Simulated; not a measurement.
# Glassy 56P2O5-28Na2O-16Al2O3 (mol %) (139 atoms) in motion, part 2 of 3

Wanted: a short trajectory of glassy 56P2O5-28Na2O-16Al2O3 (mol %) (139 atoms) with its pair distributions.

Kohn-Sham DFT, r2SCAN, PAW (set soft_2), plane waves.

The cell: 28 P, 14 Na, 8 Al and 89 O. The quench rate of 200 K/ps is many orders above laboratory rates. The network of bonds at the start is that of the classical potential that made the cell. Only the Γ point is sampled, in a cell whose shortest periodic width is 12 Å.

So far. Step 3 (Dynamics at 400 K): Over the second half of 44 fs the temperature averages 448 K, rising from about 421 to 484 K (means over the first and last quarter of that half). From first frame to last Na has the largest mean square displacement, 0.049 Å² at the end; the farthest move is 0.49 Å. The count of bonds goes from 203 in the first frame to 203 in the last, by one set of cutoffs: 4 pairs passed out of them and 4 came within. The run spans 0.04 ps, too short for its means to be equilibrium values.

## Step 4: Structure statistics late in the run

The g(r) is a mean over the second half; what follows it is taken at the last frame.

Bonds before and after, by the cutoffs listed below:

```
pair  bonds before  bonds after  mean before (Å)  mean after (Å)  spread before (Å)  spread after (Å)
 O-P           112          112            1.531           1.558              0.030             0.100
O-Na            57           57            2.440           2.379              0.148             0.169
O-Al            34           34            1.805           1.815              0.075             0.075
```

Density 2.50 g/cm³, 13.52 Å³ an atom.

Mean of 24 frames. g(r), total and by pair (bins of 0.2 Å):

```
r (Å)  total   O-O   O-P  O-Na  O-Al   P-P  P-Na
 1.40   0.94  0.00  3.65  0.00  0.00  0.00  0.00
 1.60   2.40  0.00  9.19  0.00  0.34  0.00  0.00
 1.80   0.90  0.00  0.79  0.00  9.47  0.00  0.00
 2.00   0.18  0.00  0.16  0.40  1.17  0.00  0.00
 2.20   0.28  0.00  0.00  2.21  0.00  0.00  0.00
 2.40   1.02  1.78  0.00  2.15  0.19  0.00  0.00
 2.60   1.59  3.46  0.00  1.21  0.00  0.00  0.00
 2.80   0.66  1.16  0.08  0.64  0.06  0.24  0.89
 3.00   0.78  1.02  0.18  0.78  0.26  1.76  1.12
 3.20   0.88  0.75  0.52  0.64  0.30  2.17  1.61
 3.40   0.85  0.68  0.91  0.72  0.63  0.34  2.56
 3.60   1.06  0.86  1.31  0.82  1.41  0.00  2.76
 3.80   1.23  0.82  1.99  0.87  2.25  0.55  1.26
 4.00   1.14  0.71  1.89  1.09  1.78  0.89  0.49
 4.20   1.05  0.67  1.26  1.25  2.17  1.29  0.60
 4.40   1.01  0.97  1.12  1.00  1.10  1.64  0.20
 4.60   1.02  1.14  0.78  1.17  0.60  1.20  0.99
 4.80   1.09  1.39  0.70  1.17  0.54  1.46  0.69
 5.00   1.07  1.39  0.70  1.01  0.76  1.41  1.01
 5.20   0.94  1.09  0.87  0.78  0.71  1.07  0.93
 5.40   1.01  1.08  0.93  1.05  0.78  1.56  0.98
 5.60   0.97  0.92  1.02  1.04  1.02  0.75  1.10
 5.80   0.95  0.91  1.03  0.96  0.88  0.68  1.10
 6.00   1.01  0.87  1.21  0.99  0.96  0.78  1.33
```

Bonds by pair of elements; cutoffs follow the first minimum of g(r), held within bounds set by covalent radii, and pairs that aren't listed don't count as bonded:

```
pair A-B  cutoff (Å)  bonds  mean length (Å)  spread (Å)  shortest (Å)  B about A  A about B
     O-P        2.11    112             1.56         0.1          1.42       1.26          4
    O-Na        2.77     57             2.38       0.169          1.97       0.64       4.07
    O-Al        2.19     34             1.81       0.075          1.69      0.382       4.25
```

How many atoms have how many bonded neighbours:

```
element  mean  1   2   3   4  5  6
     Al  4.25  0   0   0   6  2  0
     Na  4.07  0   2   2   4  5  1
      O  2.28  5  58  22   4  0  0
      P     4  0   0   0  28  0  0
```

Bond angles, per cent of each kind in bins of 5°:

```
angle (°)  O-P-O  O-Na-O  Na-O-P  O-Al-O  Al-O-P
    55–60    0.0     3.1     0.0     0.0     0.0
    60–65    0.0     4.1     0.0     0.0     0.0
    65–70    0.0     4.1     0.0     0.0     0.0
    70–75    0.0     2.1     0.0     0.0     0.0
    75–80    0.0     3.1     0.0     0.0     0.0
    80–85    0.0     5.1     3.4     3.6     0.0
    85–90    0.6     9.3     8.5    12.5     0.0
    90–95    1.2    10.3    10.2     5.4     0.0
   95–100    4.8    11.3     6.8    10.7     0.0
  100–105   20.2     8.2     5.1    12.5     0.0
  105–110   31.0     6.2     5.1    14.3     0.0
  110–115   19.6     7.2     5.1    16.1     0.0
  115–120   16.1     4.1     8.5     8.9     2.9
  120–125    5.4     3.1     3.4     0.0     2.9
  125–130    0.0     1.0    11.9     7.1     8.8
  130–135    1.2     3.1     6.8     5.4     8.8
  135–140    0.0     4.1    10.2     0.0    17.6
  140–145    0.0     2.1     3.4     0.0    17.6
  145–150    0.0     1.0     8.5     0.0     8.8
  150–155    0.0     2.1     0.0     0.0    14.7
  155–160    0.0     2.1     0.0     0.0     2.9
  160–165    0.0     2.1     0.0     1.8     5.9
  165–170    0.0     1.0     1.7     0.0     5.9
  170–175    0.0     0.0     1.7     1.8     0.0
  175–180    0.0     0.0     0.0     0.0     2.9
```

Bond angles (no mean is given where the spread exceeds 20°):

```
 angle  count  mean (°)  spread (°)
 O-P-O    168       109         6.9
O-Na-O     97         -           -
Na-O-P     59         -           -
O-Al-O     56       108        17.6
Al-O-P     34       144        13.1
```

Oxygen atoms by the number of network formers (Si, P, Ge, B, Al, As, Ga) bound to them:

```
network formers bound to O  O atoms  per cent
                         0        0         0
                         1       32        36
                         2       57        64
```

Network units: each former by its oxygen neighbours and how many of them bridge to another former:

```
former  O neighbours  bridging O  atoms
     P             4           1      1
     P             4           2      8
     P             4           3     13
     P             4           4      6
    Al             4           4      6
    Al             5           5      2
```

Bond length by coordination (bonds to H left out):

```
element  coordination  atoms  mean bond length (Å)
     Al             4      6                  1.79
     Al             5      2                  1.87
     Na             2      2                  2.34
     Na             3      2                  2.28
     Na             4      4                  2.36
     Na             5      5                  2.43
     Na             6      1                  2.35
      O             1      5                  1.46
      O             2     58                  1.71
      O             3     22                  1.99
      O             4      4                  2.19
```

Rings of the network by King's shortest-path rule, up to 12 atoms, one path for each pair of neighbours; H, halogens, alkali and alkaline-earth atoms are left out, and the last column divides by all other atoms, bonded or not:

```
ring size (atoms)  rings  per network atom
                8      5              0.04
               10      5              0.04
               12      8             0.064
```

First main peaks of g(r), for some of the pairs, lie near 2.5 Å (O-O), 1.5 Å (O-P), 2.3 Å (O-Na), 1.8 Å (O-Al) and 3.1 Å (P-P). By these cutoffs 75 % of Al atoms have 4, 36 % of Na atoms have 5, 65 % of O atoms have 2 and all P atoms have 4 bonded neighbours. The O-P-O angle averages 109° with a spread of 7°. 64 % of the oxygens bridge two formers (P and Al) and 36 % are non-bridging. The commonest P unit has 4 oxygens, 3 of them shared with other formers (13 of 28 atoms). Rings of 12 atoms are the most common (44 % of those counted); sizes run from 8 to 12, where the search stops.

## Step 5: Single point at the last frame

The last frame is solved once more, with the analyses that the dynamics left out.

input.yaml

```yaml
crystal:
  lattice:
    - [12.34054, 0.0, 0.0]
    - [0.0, 12.34054, 0.0]
    - [0.0, 0.0, 12.34054]
  atoms:
    - { symbol: P, position: [0.63054, 0.28952, 0.5011] }
    - { symbol: P, position: [0.13627, 0.71298, 0.59831] }
    - { symbol: P, position: [0.57499, 0.93237, 0.56704] }
    - { symbol: P, position: [0.85935, 0.19732, 0.86422] }
    - { symbol: P, position: [0.94352, 0.26346, 0.10254] }
    - { symbol: P, position: [0.37696, 0.63193, 0.53131] }
    - { symbol: P, position: [0.2243, 0.10116, 0.88342] }
    - { symbol: P, position: [0.64279, 0.28399, 0.162] }
    - { symbol: P, position: [0.5879, 0.04576, 0.17091] }
    - { symbol: P, position: [0.99904, 0.50683, 0.8771] }
    - { symbol: P, position: [0.38607, 0.36451, 0.19804] }
    - { symbol: P, position: [0.39679, 0.38437, 0.45595] }
    - { symbol: P, position: [0.8316, 0.41003, 0.40833] }
    - { symbol: P, position: [0.91163, 0.18462, 0.31981] }
    - { symbol: P, position: [0.80374, 0.61409, 0.97986] }
    - { symbol: P, position: [0.24641, 0.9238, 0.57664] }
    - { symbol: P, position: [0.08994, 0.92719, 0.98068] }
    - { symbol: P, position: [0.44207, 0.22163, 0.87708] }
    - { symbol: P, position: [0.57857, 0.70311, 0.22801] }
    - { symbol: P, position: [0.58404, 0.52598, 0.90356] }
    - { symbol: P, position: [0.04552, 0.14573, 0.72013] }
    - { symbol: P, position: [0.13728, 0.61079, 0.26652] }
    - { symbol: P, position: [0.72125, 0.59036, 0.6292] }
    - { symbol: P, position: [0.3033, 0.41006, 0.80996] }
    - { symbol: P, position: [0.36365, 0.03757, 0.26006] }
    - { symbol: P, position: [0.3806, 0.784, 0.93091] }
    - { symbol: P, position: [0.91159, 0.71393, 0.54066] }
    - { symbol: P, position: [0.81252, 0.79134, 0.3168] }
    - { symbol: Na, position: [0.88863, 0.90189, 0.76307] }
    - { symbol: Na, position: [0.37282, 0.60436, 0.276] }
    - { symbol: Na, position: [0.62409, 0.82262, 0.9942] }
    - { symbol: Na, position: [0.82342, 0.91692, 0.0419] }
    [... 101 atom lines left out ...]
    - { symbol: O, position: [0.13633, 0.89795, 0.08873] }
    - { symbol: O, position: [0.2034, 0.02598, 0.52861] }
    - { symbol: O, position: [0.96756, 0.21273, 0.80579] }
    - { symbol: O, position: [0.89861, 0.44504, 0.49907] }
    - { symbol: O, position: [0.58916, 0.85519, 0.66661] }
    - { symbol: O, position: [0.99242, 0.04198, 0.69272] }
kpoints:
  mp_grid: { grid: [1, 1, 1] }
hamiltonian:
  xc: r2scan
scf:
  occupations: { method: fixed }
output:
  forces: true
  stress: true
  populations: true
  dos:
    method: { smearing: { sigma: 0.1 } }
    de: 0.1
    projected: { site_lists: { Al: [Al], Na: [Na], O: [O], P: [P] } }
  eigenvalues: true
  write_density: true
  write_potential: true
  volumetric_format: npy
```

Run with:

```
$ dft run input.yaml --threads 4 --pin off --max-ram 8192MiB --backend cpu --events-out ev --progress --plain --runs-dir out
```

Numbers of over 12 decimals in the logs are rounded to 6 here.

Log:

```text
[...]
Crystal: 139 atoms, lattice volume = 1879.328 Å³
Basis set: ecut = 500 eV, 47833 PW (Γ), exchange–correlation on 360×360×360 points (64 copies of the dense FFT grid, shifted against one another)
Bands: 551, of which v1, the nominal top of the filled ones, is band 412 counted from 1 (411 counted from 0)
Symmetry: 1 space group operations
[...]
k-points: 1
[...]
SCF iter   1: F=—  HF=-97114.547959 eV  |F-HF|=—  |Δ(HF+E_count)|=         —  Δρ=9.34e-3  dr2=1.88e0  dr2_τ=1.26e1  ethr=1.77e-3  ⟨swp⟩=6.0  Hψ=2173  notcnv=0  defer=136
[...]
SCF iter  11: F=-97117.080614 eV  HF=-97117.080614 eV  |F-HF|=1.20e-8  |Δ(HF+E_count)|=   4.93e-8  Δρ=6.68e-7  dr2=1.01e-8  dr2_τ=1.17e-9  ethr=1.21e-11  ⟨swp⟩=11.0  Hψ=3481  notcnv=0
SCF 1 converged in 11 iterations: F = -97117.080614 eV  dr2 = 1.01e-8
[...]
SCF converged after 11 iterations
Free energy (F): -97117.080614 eV
[...]
Internal energy: -97117.080614 eV  (E = F + TS)
E sigma→0 (E₀):  -97117.080614 eV
Fermi energy:    4.299183 eV
[...]
--- Forces (eV/Å), atoms counted from 1 ---
  atom   1  P     -1.51083166    -1.66924544     0.16789596
  atom   2  P      0.46912886    -3.34440873     0.80815117
  atom   3  P     -1.79646087    -1.07769216     1.94693667
  atom   4  P     -2.00288485     0.81766219     0.17886735
  atom   5  P      1.78197574    -2.93934774    -0.74070149
  atom   6  P     -0.51246155    -0.02779376     1.15279824
  atom   7  P     -0.10423318     2.61575974     0.56880724
  atom   8  P     -3.27327664    -0.48623127    -0.21284966
  atom   9  P      0.65432210    -2.58993094     1.90096003
  atom  10  P      1.83090024     1.72215044    -0.72143893
  atom  11  P     -2.10371041     3.04063466     1.68071435
  atom  12  P      1.32724772     2.88410678    -0.78105926
  atom  13  P      0.23961224    -1.49167618     0.34026518
  atom  14  P     -1.07092356    -2.19262407     2.76358498
[...]
atom 138  O     -0.46367842    -0.13199916     0.28862636
  atom 139  O     -0.12064175    -0.27919770     0.15537180
  max |Σ_I F_I| component: 7.18e-4 eV/Å
--- Stress (GPa, compression-positive) ---
       -2.516146       0.156171      -1.313509
        0.156172      -1.402560      -0.041096
       -1.313511      -0.041083      -2.542214
  P = ⅓ Tr σ = -2.1536 GPa (-21.536 kbar)
--- Band table (eV) ---
[...]
--- Löwdin populations: 139 sites ---
  site symbol       q [e]
     0      P      2.7482
     1      P      2.6748
     2      P      2.7636
[...]
138      O      6.9085
  spilling = 0.014294 (of n_electrons = 824.000000)
```

Run time: 1.7 min. Hardware: 4 threads of Arm Neoverse V2, shared host; peak memory 5.4 GiB.

The run gave:

```
free energy                                      : -97117.0806 eV
free energy per atom                             : -698.6840 eV/atom
SCF cycles                                       : 11
pressure                                         : -2.154 GPa
r.m.s. force component                           : 1.098 eV/Å
longest force                                    : 6.349 eV/Å
Fermi energy                                     : 4.299 eV
gap (highest filled to lowest empty level) : 2.51 eV
spilling of the projection                       : 0.01429
```

Neighbours are counted within 2.11 Å (O-P), 2.77 Å (O-Na), 2.19 Å (O-Al), the cutoffs taken from the dynamics.

Length of the force by element and coordination:

```
element  coordination  atoms  mean length of the force (eV/Å)  spread  least   most
     Al           all      8                             1.35   0.738  0.125   2.45
     Al             4      6                             1.32   0.849  0.125   2.45
     Al             5      2                             1.42  0.0948   1.32   1.51
     Na           all     14                            0.561   0.291  0.232   1.26
     Na             2      2                            0.561  0.0848  0.476  0.646
     Na             3      2                            0.488   0.114  0.373  0.602
     Na             4      4                            0.675   0.372  0.232   1.26
     Na             5      5                            0.381  0.0566  0.319  0.475
     Na             6      1                             1.15       0   1.15   1.15
      O           all     89                             1.35   0.858  0.153   4.68
      O             1      5                             1.74   0.833  0.681   2.81
      O             2     58                             1.48   0.920  0.153   4.68
      O             3     22                             1.05   0.534  0.342   2.24
      O             4      4                            0.525   0.212  0.248  0.836
      P           all     28                             2.77    1.14   1.21   6.35
```

Löwdin charges by element and coordination (they lack the spilled electrons, 0.085 e an atom on average):

```
element  coordination  atoms  mean charge (e)  spread   least    most
     Al           all      8             1.42  0.0321    1.37    1.45
     Al             4      6             1.43  0.0256    1.39    1.45
     Al             5      2             1.38  0.0087    1.37    1.39
     Na           all     14            0.814  0.0116   0.796   0.834
     Na             2      2            0.833  6.0e-4   0.833   0.834
     Na             3      2            0.819  4.0e-4   0.819   0.819
     Na             4      4            0.812  0.0051   0.805   0.818
     Na             5      5            0.810  0.0112   0.796   0.826
     Na             6      1            0.797       0   0.797   0.797
      O           all     89           -0.833  0.0624  -0.997  -0.727
      O             1      5           -0.809  0.0281  -0.838  -0.763
      O             2     58           -0.815    0.06  -0.965  -0.727
      O             3     22           -0.866  0.0404  -0.924  -0.771
      O             4      4           -0.935  0.0499  -0.997  -0.865
      P           all     28             2.25  0.0587    2.15    2.35
```

Density of states as counts of states in windows of 1 eV (from the Fermi level), total and the larger projections:

```
from (eV)  to (eV)  total   O p  P p  O s
      -10       -9   28.6  20.0  3.7  2.0
       -9       -8   34.7  24.6  4.2  3.0
       -8       -7   35.2  26.5  3.9  3.1
       -7       -6   67.8  56.0  4.6  3.9
       -6       -5   71.0  62.2  3.1  2.6
       -5       -4   81.8  74.6  2.6  1.7
       -4       -3   89.6  84.6  1.7  0.8
       -3       -2   51.3  48.9  0.9  0.3
       -2       -1   15.3  14.8  0.1  0.0
       -1        0    5.2   5.0  0.0  0.0
        0        1    0.8   0.8  0.0  0.0
        1        2    0.0   0.0  0.0  0.0
        2        3    2.0   0.1  0.1  0.5
        3        4    8.4   0.9  0.9  1.3
        4        5   17.9   2.1  2.7  2.4
```

With fixed occupations the program's Fermi level is the highest filled level; weight inside the gap is the broadening of levels at its edges.

Between -26 and -10 eV lie 315 more states.

The levels nearest the highest filled one (over half full), pooled over k-points and spins:

```
level less the highest filled one (eV)  occupation
                                 -1.63           2
                                 -1.57           2
                                 -1.33           2
                                -0.755           2
                                -0.609           2
                                     0           2
                                  2.51           0
                                  3.24           0
                                  3.65           0
                                  3.72           0
                                  3.83           0
                                  4.08           0
```

[end of part 2 of 3]

[Logs are printed without paths, hosts, clocks, repeated set-up lines and the standing remarks that a program may print on its own settings, such as how far it seeks lower states.]

[Hosts, paths, dates, database ids (printed as entryN), source tags and the programs' standing remarks are cut or masked in the printed files.]
